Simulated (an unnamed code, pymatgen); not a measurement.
## Powder indexing, worked

Radiation: neutrons of λ = 1.5402 Å. One phase. Its formula is NaCoS2.

The pattern is calculated, not measured: kinematic powder neutron diffraction, constant wavelength, bound coherent scattering lengths of natural elements, Lorentz factor 1/(sin² θ cos θ), nuclear scattering alone (pymatgen; no thermal factor). Listed are lines of intensity 0.5 or more between 10° and 70°.

```tsv
2θ (°)	I
13.817	3.2
27.841	3.0
29.828	5.3
30.651	0.6
33.009	17.3
36.638	100.0
41.256	7.2
42.306	9.0
46.633	1.9
52.621	41.4
52.945	56.8
54.995	1.5
57.521	2.5
60.868	4.6
61.959	1.5
63.822	5.7
66.109	37.6
66.139	1.2
69.246	3.1
69.993	24.3
```

Find the lattice, the cell and the symmetry.

A cell with hexagonal axes accounts for every line: 1/d² = 4(h² + hk + k²)/(3a²) + l²/c². Least squares over the listed lines gives 4/(3a²) = 0.111688 and 1/c² = 0.006099 Å⁻².

```
2θ (°)  1/d² obs  hkl  1/d² calc
13.817   0.02440  002    0.02440
27.841   0.09759  004    0.09759
29.828   0.11169  100    0.11169
30.651   0.11779  101    0.11779
33.009   0.13609  102    0.13609
36.638   0.16658  103    0.16658
41.256   0.20928  104    0.20928
42.306   0.21957  006    0.21958
46.633   0.26417  105    0.26417
52.621   0.33126  106    0.33126
52.945   0.33506  110    0.33506
54.995   0.35945  112    0.35946
57.521   0.39036  008    0.39036
60.868   0.43266  114    0.43265
61.959   0.44675  200    0.44675
63.822   0.47115  202    0.47115
66.109   0.50164  203    0.50165
66.139   0.50205  108    0.50205
69.246   0.54434  204    0.54434
69.993   0.55464  116    0.55464
```

Cell: a = 3.4551 Å, c = 12.8044 Å; volume 132.4 Å³.

In the true structure no condition holds for general hkl: the lattice is primitive. Further conditions: hhl: l=2n (conditions on zones mark glide planes, those on rows screw axes). Absences alone leave P31c, P-31c, P6_3mc, P-62c and P6_3/mmc; intensities must choose among them.

In the model, 2 formula units of NaCoS2 fill the cell, 16.5 Å³ a site, density 3.66 g/cm³.

The pattern was computed from this structure, NaCoS₂, P6_3/mmc (no. 194):

```
site  atom    x    y       z
  2a    Co    0    0       0
  4f     S  1/3  2/3  0.0885
  2d    Na  1/3  2/3     3/4
```

A made-up structure: cell and coordinates come from a PBE relaxation of a made-up starting structure.

Run times and hardware (NaCoS2), all on 4 threads of Intel Xeon 6975P-C (Granite Rapids), shared host:

| program | run | level | atoms | k-mesh | cutoff | wall time |
| --- | --- | --- | --- | --- | --- | --- |
| pymatgen | neutron powder pattern | – | – | – | – | 1.2 s |
| unnamed code | cell relaxation | PBE, spin-polarised | 8 | 9×9×3 | 420 eV | 14 s |

[Logs are printed without paths, hosts, clocks, repeated set-up lines and the standing remarks that a program may print on its own settings, such as how far it seeks lower states.]

[A formula made up here can match a known compound.]
